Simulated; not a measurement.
# GaN monolayer under biaxial strain in the plane of the sheet, part 2 of 2

Wanted: the shifts of the zone-centre modes of GaN monolayer with strain.

DFT PBE, scalar-relativistic, plane waves, PAW; PAW set soft_1.

So far: The structure; Relaxation.

### Step 3. Tight relaxation

Phonons need small forces and stress, so the relaxation is finished with tight tolerances on 9×9×1 k points.

The input, input.yaml:

```yaml
crystal:
  lattice:
    - [3.2123894778, 0.0, 0.0]
    - [-1.6061947389, 2.7820108947, 0.0]
    - [0.0, 0.0, 23.8]
  atoms:
    - { symbol: Ga, position: [0.3333333333, 0.6666666667, 0.4201680672] }
    - { symbol: "N", position: [0.6666666667, 0.3333333333, 0.4201680672] }
  periodic: [true, true, false]
kpoints:
  mp_grid: { grid: [9, 9, 1] }
hamiltonian:
  xc: pbe
  pseudopotentials: { kind: paw, paw: { folder: soft_1 } }
scf:
  occupations: { method: fixed }
output:
  forces: true
  stress: true
  eigenvalues: true
relax:
  adjacent_minimum: "off"
  f_tol: 0.001
  max_steps: 60
  cell: { stress_2d_tol: 0.002 }
```

Launch:

```console
dft run input.yaml --threads 4 --pin off --max-ram 16384MiB --backend cpu --events-out ev --progress --plain --runs-dir out
```

Numbers of over 12 decimals in the logs are rounded to 6 here.

What it wrote:

```text
[...]
Crystal: 2 atoms, lattice volume = 212.698 Å³
Basis set: ecut = 420 eV, 4207 PW (Γ), exchange–correlation on 48×48×320 points (8 copies of the dense FFT grid, shifted against one another)
Bands: 13, of which v1, the nominal top of the filled ones, is band 9 counted from 1 (8 counted from 0)
Symmetry: 12 space group operations
[...]
k-points: 12 of 81 (time reversal used)
[...]
° read free of the cell's end (the report's vacuum.weakly_bound_levels)
--- Relaxed structure (3 steps of the walk, 3 accepted, 1 SCFs on fresh bases) ---
[...]
cell:  # Å, volume = 212.6633 Å³
    - [3.212125, 0, 0]
    - [-1.606063, 2.781782, 0]
    - [0, 0, 23.8]
  atoms:
    - { symbol: Ga, position: [0.333333, 0.666667, 0.420168] }
    - { symbol: N, position: [0.666667, 0.333333, 0.420168] }
[key lines of the parts left out:]
SCF converged after 7 iterations
Free energy (F): -4167.211814 eV
Fermi energy:    -5.293979 eV
P = ½ c Tr σ = -0.0002 N/m
```

Wall time 2.5 s (4 threads of AMD EPYC 9R45, shared host); peak memory 0.53 GiB; 8.2 s of CPU time.

Little changed from the start: no atom moved by 0.005 Å and no cell edge by 0.1 %.

This step gave:

| Property | Result |
| --- | --- |
| gap on the k-mesh | 2.156 eV |

The forces vanish by symmetry, within the tolerances set.

### Step 4. Modes at rest

The force constants come from the linear response of the density to a displacement.

The modes at rest are the reference of the series.

input.yaml, the sections that differ from step 3:

```yaml
crystal:
  lattice:
    - [3.2121250345, 0.0, 0.0]
    - [-1.6060625173, 2.78178188, 0.0]
    - [0.0, 0.0, 23.8]
  atoms:
    - { symbol: Ga, position: [0.3333333333, 0.6666666667, 0.4201680672] }
    - { symbol: "N", position: [0.6666666667, 0.3333333333, 0.4201680672] }
  periodic: [true, true, false]
output:
  eigenvalues: true
phonons:
  method: dfpt
# kpoints, hamiltonian, scf: as in step 3
# relax: removed
```

What it wrote:

```text
Warning: crystal.symmetry: narrowed to the stabiliser of the run's FFT grids — unitary ops 12 → 6. A phonons.method: dfpt run fills in the rows of the dynamical matrix that it does not solve by its symmetry operations, which is exact only for operations that map its FFT grids onto themselves: filled in by any other, the frequencies could depend on the order in which like atoms are typed, or, by more than the grids' own error, on where the crystal sits among the grids' points. Excluded: 6 operations. The run can therefore solve more perturbations, solve them on more k-points, or both, and cost more. [rest of the remark cut]
[...]
Crystal: 2 atoms, lattice volume = 212.663 Å³
Basis set: ecut = 420 eV, 4207 PW (Γ), exchange–correlation on 48×48×320 points (8 copies of the dense FFT grid, shifted against one another)
Bands: 13, of which v1, the nominal top of the filled ones, is band 9 counted from 1 (8 counted from 0)
Symmetry: 12 space group operations
k-points: 25 of 81 (irreducible under 2 space group operations, time reversal used)
[...]
SCF iter   1: F=—  HF=-4170.025465 eV  |F-HF|=—  |Δ(HF+E_count)|=         —  Δρ=6.08e-2  dr2=1.02e1  ethr=3.10e-3  ⟨swp⟩=5.9  Hψ=1891  notcnv=0  defer=47
[...]
SCF iter  11: F=-4167.211814 eV  HF=-4167.211814 eV  |F-HF|=3.73e-11  |Δ(HF+E_count)|=   6.03e-9  Δρ=1.56e-7  dr2=2.48e-11  ethr=1.00e-12  ⟨swp⟩=15.3  Hψ=3658  notcnv=0
SCF 1 converged in 11 iterations: F = -4167.211814 eV  dr2 = 2.48e-11
[...]
DFPT response loops at Γ: preconditioner auto → none (the input reference at scf.mixing.eps_inf says where Resta's filter doesn't serve); β = 0.50; Broyden in place of MSR1
SCF converged after 11 iterations
Free energy (F): -4167.211814 eV
[...]
Internal energy: -4167.211814 eV  (E = F + TS)
E sigma→0 (E₀):  -4167.211814 eV
Fermi energy:    -5.293979 eV
[...]
--- Band table (eV; the first three rows and the last of 25) ---
  k-point 0: bands = [... 5 lower, -17.7568, -7.8617, -5.5925, -5.5925, -3.1385, -0.5275 (-0.5304°), -0.1463, 0.5902]
  k-point 1: bands = [... 5 lower, -17.6895, -7.6685, -6.5986, -5.8365, -2.4214, -0.3625 (-0.3645°), 0.1571, 0.7866]
  k-point 2: bands = [... 5 lower, -17.4703, -8.3582, -7.1262, -6.4018, -1.3748, -0.0088 (-0.0091°), 0.9270, 1.3386]
  k-point 24: bands = [... 5 lower, -16.7981, -10.2607, -8.1963, -5.9953, -0.0372, 0.6026, 2.7159, 2.8695]
  ° read free of the cell's end (the report's vacuum.weakly_bound_levels)
--- Phonons (Γ-DFPT): 4 representative perturbations + reference, on 25 of 81 k-points (Σ response iterations 22) ---
  ASR residual: 4.866e-4 → 0.000e0 eV/Å²; symmetrization residual: 4.208e-6 eV/Å²
  The last average, over the group as it would stand without the narrowing to the FFT grids, took up to 3.553e-15 eV/Å² of the zone centre's force constants
  ASR residual per site (eV/Å²): 4.87e-4 1.16e-4
  Γ frequencies (cm⁻¹): 0.00 0.00 0.00 284.11 701.68 701.68
  non-analytic LO–TO correction: not included (Born effective charges unavailable; polar crystals: no LO–TO splitting at Γ)
```

The job ended after 5.6 s (4 threads; peak memory 0.73 GiB; 19 s of CPU time).

Reading the cycles: dr2 is the Hartree energy of the density residual (eV), the measure of convergence; HF is the Harris–Foulkes estimate of the energy, which meets the free energy F at convergence.

Numbers from this step:

| Property | Result |
| --- | --- |
| sum-rule residual before enforcement | 4.87e-4 eV/Å² |
| point group | -6m2 |
| highest optical mode at the zone centre (no LO-TO term) | 701.7 cm⁻¹ |
| lowest optical zone-centre mode | 284.1 cm⁻¹ |

Without the LO-TO term. Patterns of degenerate modes are one choice out of their space. The modes at Γ (shares of kinetic energy by element, %):

```csv
mode,frequency (cm⁻¹),symmetry,Ga %,N %
1,0.0,acoustic,83,17
2,0.0,acoustic,83,17
3,0.0,acoustic,83,17
4,284.1,A2'',17,83
5,701.7,E',17,83
6,701.7,E',17,83
```

Displacements in mode 4 (284.1 cm⁻¹), the largest set to 1:
```
Ga1  0.00  0.00 -0.20
N2   0.00  0.00  1.00
```

Displacements in mode 6 (701.7 cm⁻¹), the largest set to 1:
```
Ga1  0.00 -0.20  0.00
N2   0.00  1.00  0.00
```

Before it was imposed, the acoustic sum rule was missed by 4.9e-4 eV/Å². Small misses are needed for a sound result but don't prove that mesh and cutoff are converged. The lowest optical mode is real, 284 cm⁻¹.

### Step 5. Ground state of a member: biaxial strain of +5 % in the plane of the sheet

The cell takes a biaxial strain of +5 % in the plane of the sheet. The cell is held, and symmetry fixes the atoms.

input.yaml, the sections that differ from step 4:

```yaml
crystal:
  lattice:
    - [3.3727312862, 0.0, 0.0]
    - [-1.6863656431, 2.920870974, 0.0]
    - [0.0, 0.0, 23.8]
  atoms:
    - { symbol: Ga, position: [0.3333333333, 0.6666666667, 0.4201680672] }
    - { symbol: "N", position: [0.6666666667, 0.3333333333, 0.4201680672] }
  periodic: [true, true, false]
output:
  forces: true
  stress: true
  eigenvalues: true
# kpoints, hamiltonian, scf: as in step 4
# phonons: removed
```

What it wrote:

```text
[...]
Crystal: 2 atoms, lattice volume = 234.461 Å³
Basis set: ecut = 420 eV, 4603 PW (Γ), exchange–correlation on 48×48×320 points (8 copies of the dense FFT grid, shifted against one another)
Bands: 13, of which v1, the nominal top of the filled ones, is band 9 counted from 1 (8 counted from 0)
Symmetry: 12 space group operations
[...]
k-points: 12 of 81 (time reversal used)
[...]
SCF iter   1: F=—  HF=-4169.511936 eV  |F-HF|=—  |Δ(HF+E_count)|=         —  Δρ=5.55e-2  dr2=9.76e0  ethr=3.10e-3  ⟨swp⟩=5.4  Hψ=888  notcnv=0  defer=23
[...]
SCF iter   9: F=-4166.980516 eV  HF=-4166.980516 eV  |F-HF|=1.53e-8  |Δ(HF+E_count)|=   4.02e-7  Δρ=3.91e-6  dr2=1.82e-8  ethr=5.56e-10  ⟨swp⟩=12.8  Hψ=1274  notcnv=0
SCF 1 converged in 9 iterations: F = -4166.980516 eV  dr2 = 1.82e-8
[...]
SCF converged after 9 iterations
Free energy (F): -4166.980516 eV
[...]
Internal energy: -4166.980516 eV  (E = F + TS)
E sigma→0 (E₀):  -4166.980516 eV
Fermi energy:    -5.331052 eV
[...]
--- 2D stress c σ (N/m, compression-positive) ---
       -7.252277      -0.000000       0.000000
       -0.000000      -7.252277      -0.000000
        0.000000       0.000000       0.000000
  P = ½ c Tr σ = -7.2523 N/m
--- Band table (eV; the first three rows and the last of 12) ---
  k-point 0: bands = [... 5 lower, -18.0261, -7.4889, -5.9329, -5.9329, -4.1326, -0.6171 (-0.6189°), -0.3188, 0.5242]
  k-point 1: bands = [... 5 lower, -17.9449, -7.3247, -6.9765, -6.1303, -3.2643, -0.4987 (-0.4998°), -0.0648, 0.6892]
  k-point 2: bands = [... 5 lower, -17.6974, -8.5894, -6.8646, -6.5884, -2.1472, -0.2986 (-0.2987°), 0.6008, 1.1663]
  k-point 11: bands = [... 5 lower, -16.6419, -10.7563, -9.1596, -5.3311, -0.6997, 0.9058, 3.2021, 3.2872]
  ° read free of the cell's end (the report's vacuum.weakly_bound_levels)
```

It took 0.61 s on 4 threads; peak memory 0.5 GiB; 2 s of CPU time.

This step gave:

```yaml
gap_on_the_k_mesh: 1.198 eV
area_per_atom: 4.926 Å²
```

The forces vanish by symmetry.

### Step 6. Zone-centre modes of the member: biaxial strain of +5 % in the plane of the sheet

The zone-centre modes follow for biaxial strain of +5 % in the plane of the sheet.

input.yaml: that of step 5 with these lines changed.

```diff
@@ -17,4 +17,4 @@
 output:
-  forces: true
-  stress: true
   eigenvalues: true
+phonons:
+  method: dfpt
```

What it wrote:

```text
[...]
Crystal: 2 atoms, lattice volume = 234.461 Å³
Basis set: ecut = 420 eV, 4603 PW (Γ), exchange–correlation on 48×48×320 points (8 copies of the dense FFT grid, shifted against one another)
Bands: 13, of which v1, the nominal top of the filled ones, is band 9 counted from 1 (8 counted from 0)
Symmetry: 12 space group operations
k-points: 25 of 81 (irreducible under 2 space group operations, time reversal used)
[...]
SCF iter   1: F=—  HF=-4169.511705 eV  |F-HF|=—  |Δ(HF+E_count)|=         —  Δρ=5.55e-2  dr2=9.76e0  ethr=3.10e-3  ⟨swp⟩=5.6  Hψ=1853  notcnv=0  defer=49
[...]
SCF iter  11: F=-4166.980516 eV  HF=-4166.980516 eV  |F-HF|=2.55e-11  |Δ(HF+E_count)|=  3.27e-10  Δρ=1.57e-7  dr2=3.34e-11  ethr=1.00e-12  ⟨swp⟩=14.6  Hψ=2912  notcnv=0
SCF 1 converged in 11 iterations: F = -4166.980516 eV  dr2 = 3.34e-11
[...]
SCF converged after 11 iterations
Free energy (F): -4166.980516 eV
[...]
Internal energy: -4166.980516 eV  (E = F + TS)
E sigma→0 (E₀):  -4166.980516 eV
Fermi energy:    -5.331207 eV
[...]
--- Band table (eV; the first three rows and the last of 25) ---
  k-point 0: bands = [... 5 lower, -18.0262, -7.4891, -5.9330, -5.9330, -4.1328, -0.6172 (-0.6190°), -0.3189, 0.5243]
  k-point 1: bands = [... 5 lower, -17.9449, -7.3249, -6.9767, -6.1304, -3.2644, -0.4988 (-0.4998°), -0.0648, 0.6893]
  k-point 2: bands = [... 5 lower, -17.6974, -8.5895, -6.8648, -6.5885, -2.1473, -0.2987 (-0.2988°), 0.6008, 1.1664]
  k-point 24: bands = [... 5 lower, -17.0780, -10.2567, -8.0805, -5.9123, -0.4925, -0.2747, 1.9868, 2.5608]
  ° read free of the cell's end (the report's vacuum.weakly_bound_levels)
[...]
ASR residual: 3.647e-4 → 0.000e0 eV/Å²; symmetrization residual: 5.120e-6 eV/Å²
[...]
ASR residual per site (eV/Å²): 3.57e-4 3.65e-4
  Γ frequencies (cm⁻¹): 0.00 0.00 0.00 296.26 544.13 544.13
[...]
```

Wall time 4.6 s (4 threads); peak memory 0.76 GiB; 16 s of CPU time.

Numbers from this step:

```
sum-rule residual before enforcement                    : 3.65e-4 eV/Å²
highest optical mode at the zone centre (no LO-TO term) : 544.1 cm⁻¹
lowest optical zone-centre mode                         : 296.3 cm⁻¹
```

Without the LO-TO term. Patterns of degenerate modes are one choice out of their space. The modes at Γ (shares of kinetic energy by element, %):

```csv
mode,frequency (cm⁻¹),symmetry,Ga %,N %
1,0.0,acoustic,83,17
2,0.0,acoustic,83,17
3,0.0,acoustic,83,17
4,296.3,A2'',17,83
5,544.1,E',17,83
6,544.1,E',17,83
```

Displacements in mode 4 (296.3 cm⁻¹), the largest set to 1:
```
Ga1  0.00  0.00 -0.20
N2   0.00  0.00  1.00
```

Displacements in mode 5 (544.1 cm⁻¹), the largest set to 1:
```
Ga1  0.00 -0.20  0.00
N2   0.00  1.00  0.00
```

The lowest optical mode is real, 296 cm⁻¹, and the highest lies at 544.1 cm⁻¹.

Between step 4 and this run (strain 5 %) the value for the highest optical mode at the zone centre (no LO-TO term) moves from 702 cm⁻¹ to 544 cm⁻¹ (-22 %).

### Step 7. Ground state of a member: biaxial strain of -3 % in the plane of the sheet

The cell takes a biaxial strain of -3 % in the plane of the sheet. The cell is held, and symmetry fixes the atoms.

input.yaml, the sections that differ from step 6:

```yaml
crystal:
  lattice:
    - [3.1157612835, 0.0, 0.0]
    - [-1.5578806417, 2.6983284236, 0.0]
    - [0.0, 0.0, 23.8]
  atoms:
    - { symbol: Ga, position: [0.3333333333, 0.6666666667, 0.4201680672] }
    - { symbol: "N", position: [0.6666666667, 0.3333333333, 0.4201680672] }
  periodic: [true, true, false]
output:
  forces: true
  stress: true
  eigenvalues: true
# kpoints, hamiltonian, scf: as in step 6
# phonons: removed
```

What it wrote:

```text
[...]
Crystal: 2 atoms, lattice volume = 200.095 Å³
Basis set: ecut = 420 eV, 3883 PW (Γ), exchange–correlation on 48×48×320 points (8 copies of the dense FFT grid, shifted against one another)
Bands: 13, of which v1, the nominal top of the filled ones, is band 9 counted from 1 (8 counted from 0)
Symmetry: 12 space group operations
[...]
k-points: 12 of 81 (time reversal used)
[...]
k-point 1: bands = [... 5 lower, -17.4831, -7.8994, -6.3110, -5.5865, -1.9824, -0.2985 (-0.3010°), 0.3239, 0.8368]
  k-point 2: bands = [... 5 lower, -17.2853, -8.1686, -7.2983, -6.2320, -0.9876, 0.1498 (0.1493°), 1.1442, 1.4471]
  k-point 11: bands = [... 5 lower, -15.9039, -10.8834, -9.7764, -5.2536, 0.0954, 2.8342, 3.8385, 4.5436]
  ° read free of the cell's end (the report's vacuum.weakly_bound_levels)
[key lines of the parts left out:]
SCF converged after 9 iterations
Free energy (F): -4167.102937 eV
Fermi energy:    -5.253563 eV
P = ½ c Tr σ = 7.0514 N/m
```

Run time: 0.6 s. Hardware: 4 threads; peak memory 0.47 GiB; 1.8 s of CPU time.

This step gave:

| Item | Value |
| --- | --- |
| gap on the k-mesh | 2.649 eV |
| area per atom | 4.204 Å² |

The forces vanish by symmetry.

### Step 8. Modes of this member: biaxial strain of -3 % in the plane of the sheet

The zone-centre modes follow for biaxial strain of -3 % in the plane of the sheet.

input.yaml: that of step 7 with these lines changed.

```diff
@@ -17,4 +17,4 @@
 output:
-  forces: true
-  stress: true
   eigenvalues: true
+phonons:
+  method: dfpt
```

What it wrote:

```text
[...]
Crystal: 2 atoms, lattice volume = 200.095 Å³
Basis set: ecut = 420 eV, 3883 PW (Γ), exchange–correlation on 48×48×320 points (8 copies of the dense FFT grid, shifted against one another)
Bands: 13, of which v1, the nominal top of the filled ones, is band 9 counted from 1 (8 counted from 0)
Symmetry: 12 space group operations
[...]
k-point 2: bands = [... 5 lower, -17.2853, -8.1686, -7.2982, -6.2320, -0.9876, 0.1498 (0.1493°), 1.1442, 1.4471]
  k-point 24: bands = [... 5 lower, -16.5901, -10.2337, -8.2449, -6.0407, 0.2605, 1.0568, 3.0766, 3.1488]
  ° read free of the cell's end (the report's vacuum.weakly_bound_levels)
[...]
ASR residual: 1.918e-4 → 0.000e0 eV/Å²; symmetrization residual: 8.464e-6 eV/Å²
[...]
ASR residual per site (eV/Å²): 1.92e-4 1.35e-4
  Γ frequencies (cm⁻¹): 0.00 0.00 0.00 250.08 810.73 810.73
[...]
[key lines of the parts left out:]
SCF converged after 11 iterations
Free energy (F): -4167.102937 eV
Fermi energy:    -5.253516 eV
```

Elapsed: 4.5 s, on 4 threads; peak memory 0.74 GiB; 15 s of CPU time.

Numbers from this step:

```
sum-rule residual before enforcement                    : 1.92e-4 eV/Å²
highest optical mode at the zone centre (no LO-TO term) : 810.7 cm⁻¹
lowest optical zone-centre mode                         : 250.1 cm⁻¹
```

Without the LO-TO term. Patterns of degenerate modes are one choice out of their space. Modes at Γ, with each element's share of the kinetic energy:

```csv
mode,frequency (cm⁻¹),symmetry,Ga %,N %
1,0.0,acoustic,83,17
2,0.0,acoustic,83,17
3,0.0,acoustic,83,17
4,250.1,A2'',17,83
5,810.7,E',17,83
6,810.7,E',17,83
```

Displacements in mode 4 (250.1 cm⁻¹), the largest set to 1:
```
Ga1  0.00  0.00 -0.20
N2   0.00  0.00  1.00
```

Displacements in mode 5 (810.7 cm⁻¹), the largest set to 1:
```
Ga1  0.00 -0.20  0.00
N2   0.00  1.00  0.00
```

The lowest optical mode is real, 250 cm⁻¹, and the highest lies at 810.7 cm⁻¹.

For the highest optical mode at the zone centre (no LO-TO term), step 4 gave 702 cm⁻¹; this run, with strain -3 %, gives 811 cm⁻¹ (+16 %).

### Step 9. All members side by side

The members are set side by side, also those not shown above.

Energies are extrapolated to zero smearing, and E0 is that at rest; the cell is clamped and the atoms are relaxed. State of the crystal along the series:

```csv
strain (%),E - E0 (meV/atom),gap on mesh (eV)
-3,54.44,2.649
-2,23.38,2.495
-1,5.66,2.33
0,0,2.155
1,5.3,1.973
2,20.43,1.785
3,44.48,1.592
4,76.51,1.396
5,115.7,1.198
```

Optical modes are counted from below at rest and tracked from member to member by their patterns, and modes that stay within 0.3 cm⁻¹ of each other stand once; labels, where given, are those at rest; the cell is clamped and the atoms are relaxed. Optical modes along the series:

```csv
strain (%),optical mode 1 A2'' (cm⁻¹),optical mode 2 E' (cm⁻¹)
-3,250.1,810.7
-2,264.7,773.1
-1,275.8,736.7
0,284.1,701.7
1,290.1,667.9
2,294,635.3
3,296.2,603.8
4,296.9,573.5
5,296.3,544.1
```

Value and slope at zero strain of a cubic (a lower polynomial where under five rows exist) through the rows within 2 % of rest. Slopes at rest:

```csv
mode,frequency (cm⁻¹),shift per percent of strain (cm⁻¹)
optical mode 1 A2'',284.1,7.05
optical mode 2 E',701.7,-34.43
```

### Step 10. What came out

```json
{"members": "9", "highest optical mode at the zone centre (no LO-TO term), at rest": "701.7 cm⁻¹", "optical mode 1 A2'', shift per percent": "7.05 cm⁻¹", "optical mode 2 E', shift per percent": "-34.43 cm⁻¹"}
```

What this shows: Within 2 % of rest optical mode 1 A2'' bends away from a straight line, so a single slope holds only near rest. The fastest shift in the table of slopes is -34.4 cm⁻¹ for each percent (optical mode 2 E'). These are harmonic frequencies at zero temperature: anharmonic shifts, linewidths and thermal expansion are left out. The starting cell was built on a prototype and not taken from a measurement. Only the zone centre was solved, so an instability at another wavevector cannot show here. In a sheet the LO-TO splitting vanishes at the zone centre, so no such term is missing here.

[Logs are printed without paths, hosts, clocks, repeated set-up lines and the standing remarks that a program may print on its own settings, such as how far it seeks lower states.]

[Hosts, paths, dates, database ids (printed as entryN), source tags and the programs' standing remarks are cut or masked in the printed files.]
